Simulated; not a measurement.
## honeycomb GeSe 3 layers, AB: dipole of the cell against applied field, fitted and tested on a withheld row

System: honeycomb GeSe 3 layers, AB, 3 Se and 3 Ge in the cell. Cell as run: a = 3.663, b = 3.663, c = 28.854 Å, angles 90.0, 90.0, 120.0°, 6 atoms. From the study “3-layer honeycomb GeSe (AB) in a perpendicular field”.

Method: plane-wave DFT, PBE-D3(BJ), built-in PAW; response to a field along the normal, atoms held. Semilocal functionals give gaps that are too small, and excitons are not included. Spin-orbit coupling is left out.

Results; the value marked ? is withheld:

```csv
applied field (V/Å),dipole of the cell (e·Å)
-0.2,-0.0661
-0.1,0.0138
0,0.0929
0.1,0.1715
0.2,?
0.35,0.3667
```

Q: What dipole of the cell should the row at applied field = 0.2 V/Å hold? Fit a suitable law to the other rows.

**Law.** In a weak field the induced dipole is proportional to the field, so the points should lie on a straight line whose intercept is the permanent dipole. In symbols, p = c0 + c1 F, with dipole of the cell in e·Å.

**Fit.** Least squares on 5 rows: the means are 0.03 for F and 0.11576 for the value; the sums about the means are Sxx = 0.178 and Sxy = 0.139971. So c1 = Sxy/Sxx = 0.786354 and c0 = 0.11576 − c1 × 0.03 = 0.092169.

```csv
applied field (V/Å),computed,fit,computed − fit
-0.2,-0.0661,-0.06510,-0.00100
-0.1,0.0138,0.01353,0.00027
0,0.0929,0.09217,0.00073
0.1,0.1715,0.17080,0.00070
0.35,0.3667,0.36739,-0.00069
```

The slope, 0.786 e Å²/V, is the response of the cell; times 14.40 eV Å it is a polarisability volume α of 11.3 Å³. Over the cell's area of 11.62 Å², 4πα/A = 12.2 Å, which in a slab model is d (1 − 1/ε).

**Prediction.** At applied field = 0.2 V/Å the law predicts 0.24944 e·Å. The computed value is 0.2497 e·Å, 0.00026 above the prediction (0.1 % of it). The row lies between fitted rows, so this is an interpolation. The miss is smaller than the rms residual of the fit, 0.00072.

Measured cost of this study's runs, whether or not they are used above (PBE-D3(BJ), GeSe, 6 atoms, k-mesh 18×18×1, cutoff 420 eV), all on 4 threads of Arm Neoverse V1, shared host:

| run | runs | wall time |
| --- | --- | --- |
| SCF, bands and DOS | 2 | 50 to 54 s each |
| SCF and bands | 4 | 42 to 44 s each |

[Logs are printed without paths, hosts, clocks, repeated set-up lines and the standing remarks that a program may print on its own settings, such as how far it seeks lower states.]

[Hosts, paths, dates, database ids (printed as entryN), source tags and the programs' standing remarks are cut or masked in the printed files.]

[Maps of the electrostatic potential energy from the program leave out the sawtooth potential of an applied field or a dipole correction, so their vacuum need not be flat; planar profiles and work functions include it.]
